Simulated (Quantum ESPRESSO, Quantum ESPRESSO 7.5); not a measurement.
**Complex bands of SrCl2 (fluorite type) under compression and tension**

How does squeezing or stretching SrCl2 (fluorite type) change its quality as a tunnel barrier?

Program: Quantum ESPRESSO 7.5. Level of theory: plane-wave DFT, PBE, GBRV ultrasoft pseudopotentials. Results are calculated unless marked as measured.

The structure was built from a prototype and need not be the compound's stable phase.

**1. Set-up**

The structure is cubic, space group Fm-3m (No. 225). Conventional cell: a = 6.600 Å, b = 6.600 Å, c = 6.600 Å, α = 90.00°, β = 90.00°, γ = 90.00°. Nearest to Sr lie 8 Cl at 2.86 Å. Cl has 4 Sr at 2.86 Å nearest. Farther neighbours and most contacts between anions are not listed.

**2. Self-consistent run, a = 6.6 Å**

pwcond needs a cell whose third axis lies along the current and stands perpendicular to the other two.

Contents of a0.scf.in:

```
&control
  prefix = 'a0.scf'
  outdir = './out'
  pseudo_dir = './pseudo'
  calculation = 'scf'
  tprnfor = .true.
/
&system
  ibrav = 0
  nat = 6
  ntyp = 2
  ecutwfc = 40
  ecutrho = 200
  occupations = 'fixed'
  nbnd = 28
/
&electrons
  conv_thr = 1e-09
  mixing_beta = 0.6
  electron_maxstep = 120
/
ATOMIC_SPECIES
  Sr  87.6200  sr_pbe_v1.uspp.F.UPF
  Cl  35.4500  cl_pbe_v1.4.uspp.F.UPF
CELL_PARAMETERS angstrom
  4.66690475583121 0.00000000000000 0.00000000000000
  0.00000000000000 4.66690475583121 0.00000000000000
  0.00000000000000 0.00000000000000 6.60000000000000
ATOMIC_POSITIONS crystal
  Sr  0.000000000000 0.000000000000 0.000000000000
  Cl  0.500000000000 0.000000000000 0.250000000000
  Cl  0.000000000000 0.500000000000 0.250000000000
  Sr  0.500000000000 0.500000000000 0.500000000000
  Cl  0.500000000000 0.000000000000 0.750000000000
  Cl  0.000000000000 0.500000000000 0.750000000000
K_POINTS automatic
  6 6 4 0 0 0
```

Run with:

```console
$ OMP_NUM_THREADS=1 mpirun -n 4 pw.x -nk 4 -in a0.scf.in > a0.scf.out
```

Log:

```text
Program PWSCF v.7.5 starts
[citation notice left out]

     Parallel version (MPI & OpenMP), running on       4 processor cores
     Number of MPI processes:                 4
     Threads/MPI process:                     1

     MPI processes distributed on     1 nodes
[...]
Current dimensions of program PWSCF are:
     Max number of different atomic species (ntypx) = 10
     Max number of k-points (npk) =  40000
     Max angular momentum in pseudopotentials (lmaxx) =  4
     Found identity + ( -0.5000 -0.5000 -0.5000) symmetry
     This is a supercell, fractional translations are disabled
     Message from routine setup:
     using ibrav=0 with symmetry is DISCOURAGED, use correct ibrav instead

     K-points division:     npool     =       4
     Subspace diagonalization in iterative solution of the eigenvalue problem:
     a serial algorithm will be used

     G-vector sticks info
     --------------------
     sticks:   dense  smooth     PW     G-vecs:    dense   smooth      PW
     Sum        1237     989    293                46389    33199    5383

     Using Slab Decomposition

     bravais-lattice index     =            0
     lattice parameter (alat)  =       8.8192  a.u.
     unit-cell volume          =     970.0596 (a.u.)^3
     number of atoms/cell      =            6
     number of atomic types    =            2
     number of electrons       =        48.00
     number of Kohn-Sham states=           28
     kinetic-energy cutoff     =      40.0000  Ry
     charge density cutoff     =     200.0000  Ry
     scf convergence threshold =      1.0E-09
     mixing beta               =       0.6000
     number of iterations used =            8  plain     mixing
     Exchange-correlation=  SLA  PW   PBX  PBC
                           (   1   4   3   4   0   0   0)

     celldm(1)=   8.819172  celldm(2)=   0.000000  celldm(3)=   0.000000
     celldm(4)=   0.000000  celldm(5)=   0.000000  celldm(6)=   0.000000

     crystal axes: (cart. coord. in units of alat)
               a(1) = (   1.000000   0.000000   0.000000 )
               a(2) = (   0.000000   1.000000   0.000000 )
               a(3) = (   0.000000   0.000000   1.414214 )

     reciprocal axes: (cart. coord. in units 2 pi/alat)
               b(1) = (  1.000000  0.000000  0.000000 )
               b(2) = (  0.000000  1.000000  0.000000 )
               b(3) = (  0.000000  0.000000  0.707107 )

     PseudoPot. # 1 for Sr read from file:
     ./pseudo/sr_pbe_v1.uspp.F.UPF
     Pseudo is Ultrasoft + core correction, Zval = 10.0
     Generated by new atomic code, or converted to UPF format
     Using radial grid of  883 points,  6 beta functions with:
                l(1) =   0
                l(2) =   0
                l(3) =   1
                l(4) =   1
                l(5) =   2
                l(6) =   2
     Q(r) pseudized with  6 coefficients,  rinner =    1.400   1.400   1.400
                                                       1.400   1.400

     PseudoPot. # 2 for Cl read from file:
     ./pseudo/cl_pbe_v1.4.uspp.F.UPF
     Pseudo is Ultrasoft + core correction, Zval =  7.0
     Generated by new atomic code, or converted to UPF format
     Using radial grid of  909 points,  6 beta functions with:
                l(1) =   0
                l(2) =   0
                l(3) =   1
                l(4) =   1
                l(5) =   2
                l(6) =   2
     Q(r) pseudized with  8 coefficients,  rinner =    1.300   1.300   1.300
                                                       1.300   1.300

     atomic species   valence    mass     pseudopotential
     Sr               10.00    87.62000     Sr( 1.00)
     Cl                7.00    35.45000     Cl( 1.00)

     16 Sym. Ops., with inversion, found

   Cartesian axes

     site n.     atom                  positions (alat units)
         1        Sr     tau(   1) = (   0.0000000   0.0000000   0.0000000  )
         2        Cl     tau(   2) = (   0.5000000   0.0000000   0.3535534  )
         3        Cl     tau(   3) = (   0.0000000   0.5000000   0.3535534  )
         4        Sr     tau(   4) = (   0.5000000   0.5000000   0.7071068  )
         5        Cl     tau(   5) = (   0.5000000   0.0000000   1.0606602  )
         6        Cl     tau(   6) = (   0.0000000   0.5000000   1.0606602  )

     number of k points=    30
                       cart. coord. in units 2pi/alat
        k(    1) = (   0.0000000   0.0000000   0.0000000), wk =   0.0138889
        k(    2) = (   0.0000000   0.0000000   0.1767767), wk =   0.0277778
        k(    3) = (   0.0000000   0.0000000  -0.3535534), wk =   0.0138889
        k(    4) = (   0.0000000   0.1666667   0.0000000), wk =   0.0555556
        k(    5) = (   0.0000000   0.1666667   0.1767767), wk =   0.1111111
        k(    6) = (   0.0000000   0.1666667  -0.3535534), wk =   0.0555556
        k(    7) = (   0.0000000   0.3333333   0.0000000), wk =   0.0555556
        k(    8) = (   0.0000000   0.3333333   0.1767767), wk =   0.1111111
        k(    9) = (   0.0000000   0.3333333  -0.3535534), wk =   0.0555556
        k(   10) = (   0.0000000  -0.5000000   0.0000000), wk =   0.0277778
[...]
k(   30) = (  -0.5000000  -0.5000000  -0.3535534), wk =   0.0138889

     Dense  grid:    46389 G-vectors     FFT dimensions: (  40,  40,  60)

     Smooth grid:    33199 G-vectors     FFT dimensions: (  36,  36,  54)

     Estimated max dynamical RAM per process >      87.28 MB

     Estimated total dynamical RAM >     315.16 MB

     Check: negative core charge=   -0.000001

     Initial potential from superposition of free atoms

     starting charge      47.9327, renormalised to      48.0000

     negative rho (up, down):  1.857E-01 0.000E+00
     Starting wfcs are   42 randomized atomic wfcs

     total cpu time spent up to now is        1.5 secs

     per-process dynamical memory:    69.7 Mb

     Self-consistent Calculation

     iteration #  1     ecut=    40.00 Ry     beta= 0.60
     Davidson diagonalization with overlap
     ethr =  1.00E-02,  avg # of iterations =  3.9

     Threshold (ethr) on eigenvalues was too large:
     Diagonalizing with lowered threshold

     Davidson diagonalization with overlap
     ethr =  5.33E-04,  avg # of iterations =  1.4

     negative rho (up, down):  1.895E-01 0.000E+00

     total cpu time spent up to now is        3.0 secs

     total energy              =    -274.43026479 Ry
     estimated scf accuracy    <       0.24395538 Ry

     iteration #  2     ecut=    40.00 Ry     beta= 0.60
[...]
negative rho (up, down):  1.893E-01 0.000E+00

[...]
total energy              =    -274.49789905 Ry
     estimated scf accuracy    <       0.01701544 Ry

     iteration #  3     ecut=    40.00 Ry     beta= 0.60
[...]
negative rho (up, down):  1.894E-01 0.000E+00

[...]
total energy              =    -274.50029462 Ry
     estimated scf accuracy    <       0.00209324 Ry

     iteration #  4     ecut=    40.00 Ry     beta= 0.60
[...]
negative rho (up, down):  1.893E-01 0.000E+00

[...]
total energy              =    -274.50063180 Ry
     estimated scf accuracy    <       0.00025869 Ry

     iteration #  5     ecut=    40.00 Ry     beta= 0.60
[...]
negative rho (up, down):  1.891E-01 0.000E+00

[...]
total energy              =    -274.50069215 Ry
     estimated scf accuracy    <       0.00000320 Ry

     iteration #  6     ecut=    40.00 Ry     beta= 0.60
[...]
negative rho (up, down):  1.891E-01 0.000E+00

[...]
total energy              =    -274.50069826 Ry
     estimated scf accuracy    <       0.00000516 Ry

     iteration #  7     ecut=    40.00 Ry     beta= 0.60
[...]
negative rho (up, down):  1.891E-01 0.000E+00

[...]
total energy              =    -274.50069929 Ry
     estimated scf accuracy    <       0.00000001 Ry

     iteration #  8     ecut=    40.00 Ry     beta= 0.60
[...]
negative rho (up, down):  1.891E-01 0.000E+00

[...]
total energy              =    -274.50069932 Ry
     estimated scf accuracy    <          7.9E-09 Ry

     iteration #  9     ecut=    40.00 Ry     beta= 0.60
[...]
negative rho (up, down):  1.891E-01 0.000E+00

[...]
total energy              =    -274.50069932 Ry
     estimated scf accuracy    <          5.2E-09 Ry

     iteration # 10     ecut=    40.00 Ry     beta= 0.60
[...]
negative rho (up, down):  1.891E-01 0.000E+00

[...]
End of self-consistent calculation

          k = 0.0000 0.0000 0.0000 (  4153 PWs)   bands (ev):

   -27.4234 -27.4110 -10.3928  -9.5816  -9.5816  -9.5041  -9.5041  -9.5041
    -8.9642  -8.1930  -7.7255  -7.4307   1.4466   2.1527   2.1527   2.1527
     2.6501   2.6501   4.3747   4.3747   4.5151   4.5151   4.5151   4.9161
    10.2907  10.8666  10.8666  10.9309

          k = 0.0000 0.0000 0.1768 (  4133 PWs)   bands (ev):

   -27.4215 -27.4128 -10.3217  -9.7816  -9.5703  -9.5703  -9.5155  -9.5155
    -8.6029  -8.1302  -7.8003  -7.6088   1.8042   2.2045   2.2045   2.4798
     2.5489   2.5489   3.9063   4.3891   4.4395   4.4395   4.5303   4.5303
    10.5185  11.0430  11.0447  11.4967

          k = 0.0000 0.0000-0.3536 (  4090 PWs)   bands (ev):

   -27.4171 -27.4171 -10.1115 -10.1115  -9.5430  -9.5430  -9.5430  -9.5430
    -8.0574  -8.0574  -7.9712  -7.9712   2.3536   2.3536   2.3536   2.3536
     2.7484   2.7484   3.3454   3.3454   4.5234   4.5234   4.5234   4.5234
    11.0086  11.0086  11.5587  12.3326

          k = 0.0000 0.1667 0.0000 (  4152 PWs)   bands (ev):

   -27.4218 -27.4110 -10.3145  -9.7570  -9.7350  -9.5748  -9.5194  -9.5076
    -8.6438  -8.0555  -7.7868  -7.4995   1.5736   2.1928   2.2677   2.3732
     2.5937   2.7252   4.1742   4.1751   4.3024   4.3290   4.5316   4.8504
    10.5776  11.0258  11.1185  11.3919

          k = 0.0000 0.1667 0.1768 (  4135 PWs)   bands (ev):

   -27.4202 -27.4126 -10.2666  -9.9073  -9.6925  -9.5650  -9.5183  -9.5175
    -8.4608  -8.0372  -7.8189  -7.6376   1.9149   2.3084   2.3376   2.5454
     2.5641   2.6221   3.9105   4.2474   4.2625   4.3272   4.3326   4.3529
    10.7668  11.2541  11.2854  11.7274

          k = 0.0000 0.1667-0.3536 (  4118 PWs)   bands (ev):

   -27.4164 -27.4164 -10.1233 -10.1233  -9.5949  -9.5949  -9.5413  -9.5413
    -8.1111  -8.1111  -7.8540  -7.8540   2.4346   2.4346   2.4365   2.4365
     2.8253   2.8253   3.3660   3.3660   4.3099   4.3099   4.3340   4.3340
    11.2031  11.2031  11.6551  12.1998

[...]
highest occupied, lowest unoccupied level (ev):     4.9161   10.2907

!    total energy              =    -274.50069932 Ry
     estimated scf accuracy    <          3.6E-10 Ry

     The total energy is the sum of the following terms:
     one-electron contribution =     -42.66479728 Ry
     hartree contribution      =      41.83481041 Ry
     xc contribution           =     -74.96650022 Ry
     ewald contribution        =    -198.70421223 Ry

     convergence has been achieved in  10 iterations

     negative rho (up, down):  1.891E-01 0.000E+00

     Forces acting on atoms (cartesian axes, Ry/au):

     atom    1 type  1   force =     0.00000000    0.00000000    0.00000000
     atom    2 type  2   force =     0.00000000    0.00000000   -0.00000019
     atom    3 type  2   force =     0.00000000    0.00000000   -0.00000019
     atom    4 type  1   force =     0.00000000    0.00000000    0.00000000
     atom    5 type  2   force =     0.00000000    0.00000000    0.00000019
     atom    6 type  2   force =     0.00000000    0.00000000    0.00000019

     Total force =     0.000000     Total SCF correction =     0.000013
     SCF correction compared to forces is large: reduce conv_thr to get better values

[...]
=------------------------------------------------------------------------------=
   JOB DONE.
=------------------------------------------------------------------------------=
```

Wall time 13 s (4 MPI ranks of Intel Xeon 6975P-C (Granite Rapids), shared host); peak memory 0.5 GiB.

This step gave:

```
free energy                          : -3734.7723 eV
valence top, on the run's zero       : 4.916 eV
conduction bottom, on the run's zero : 10.29 eV
gap by band count                    : 5.375 eV
```

(Continued in part 2 of 4.)

[Logs are printed without paths, hosts, clocks, repeated set-up lines and the standing remarks that a program may print on its own settings, such as how far it seeks lower states.]

[Hosts, paths, dates, database ids (printed as entryN), source tags and the programs' standing remarks are cut or masked in the printed files.]

[Maps of the electrostatic potential energy from the unnamed code leave out the sawtooth potential of an applied field or a dipole correction, so their vacuum need not be flat; planar profiles and work functions include it.]
